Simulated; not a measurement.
# AlN in GaN: predicting the transmission of holes through a thicker layer

**Method.** Plane waves with PAW datasets, PBE. A layer of AlN (zinc blende 001) is set into GaN (zinc blende 001), which serves as both leads, on a net of side 3.217 Å (strains of 0.0 % for the lead and +3.4 % for the layer, against typed lattice constants near PBE's), with spacings from relaxations of each crystal; the joins are as laid, not relaxed. T is the transmission of one spin for holes 0.15 eV into the lead's valence band (from the first grid energy with a channel), at the zone centre across the current, summed over the channels open there; d is the cell's length less the lead's stretch. The valence offset, layer less lead, is −0.72 eV between the band edges, whatever their valley.

Runs in hand:

```tsv
stack (planes)	d (Å)	T
GaN 16 / AlN 2	2.17	1.39
GaN 16 / AlN 4	4.28	0.558
GaN 16 / AlN 6	6.40	0.262
GaN 16 / AlN 8	8.52	0.129
GaN 16 / AlN 10	10.63	0.0602
GaN 16 / AlN 12	12.75	0.0282
GaN 16 / AlN 14	14.87	0.0129
```

**Question.** A further stack, GaN 16 / AlN 16, has d = 16.99 Å. Fit T ∝ exp(−βd) to the rows shown and predict its T.

**Worked fit.** Take y = ln T: 0.33, −0.58, −1.34, −2.05, −2.81, −3.57 and −4.35. The means are d = 8.52 Å and y = −2.05; Σ(Δd Δy) = −45.47 and Σ(Δd)² = 125.46, so the slope is −0.362 Å⁻¹ (β = 0.362 Å⁻¹). At d = 16.99 Å, y = −2.05 − 0.362 × 8.47 = −5.12, or T = 5.96e−3.

Check: The run gave T = 5.95e−3. The prediction is 1 times that, a miss under 10 %.

**Limits.** The energy is tied to a grid of 0.06 eV, and to each cell's own Fermi level, so its depth in the band drifts by up to a step between stacks, which bends ln T. Semilocal functionals make gaps too small, often by an eV or more, which enters masses, offsets and β. No spin-orbit coupling. Series are chosen for lead steps under 40 meV (30 for wells), a barrier that blocks and a steady trend in the rows shown; the data set holds 236 series of this kind, and not all pass.

Wall times in the study that this comes from, which may hold more runs than are used here (PBE), all on 8 threads of Arm Neoverse V2, shared host:

| run | formula | atoms | k-mesh | cutoff | runs | wall time |
| --- | --- | --- | --- | --- | --- | --- |
| cell relaxation | GaN; AlN | 4 | 8×8×6 | 420 eV | 2 | 1.9 to 2.2 s each |
| SCF and bands | GaN; AlN | 4 | 8×8×6 | 420 eV | 2 | 1.1 to 1.8 s each |
| SCF and transmission | various | 18 to 32 | 8×8×1 | 420 eV | 8 | 9.3 to 27 s each |
| SCF, transmission and DOS | AlGaN2 | 32 | 8×8×1 | 420 eV | 1 | 24 s |
| align-bands (post-processing) | AlGaN2 | 32 | – | – | 1 | 0.07 s |
| relaxation of atoms | AlGaN2 | 32 | 8×8×1 | 420 eV | 1 | 37 s |

[Logs are printed without paths, hosts, clocks, repeated set-up lines and the standing remarks that a program may print on its own settings, such as how far it seeks lower states.]
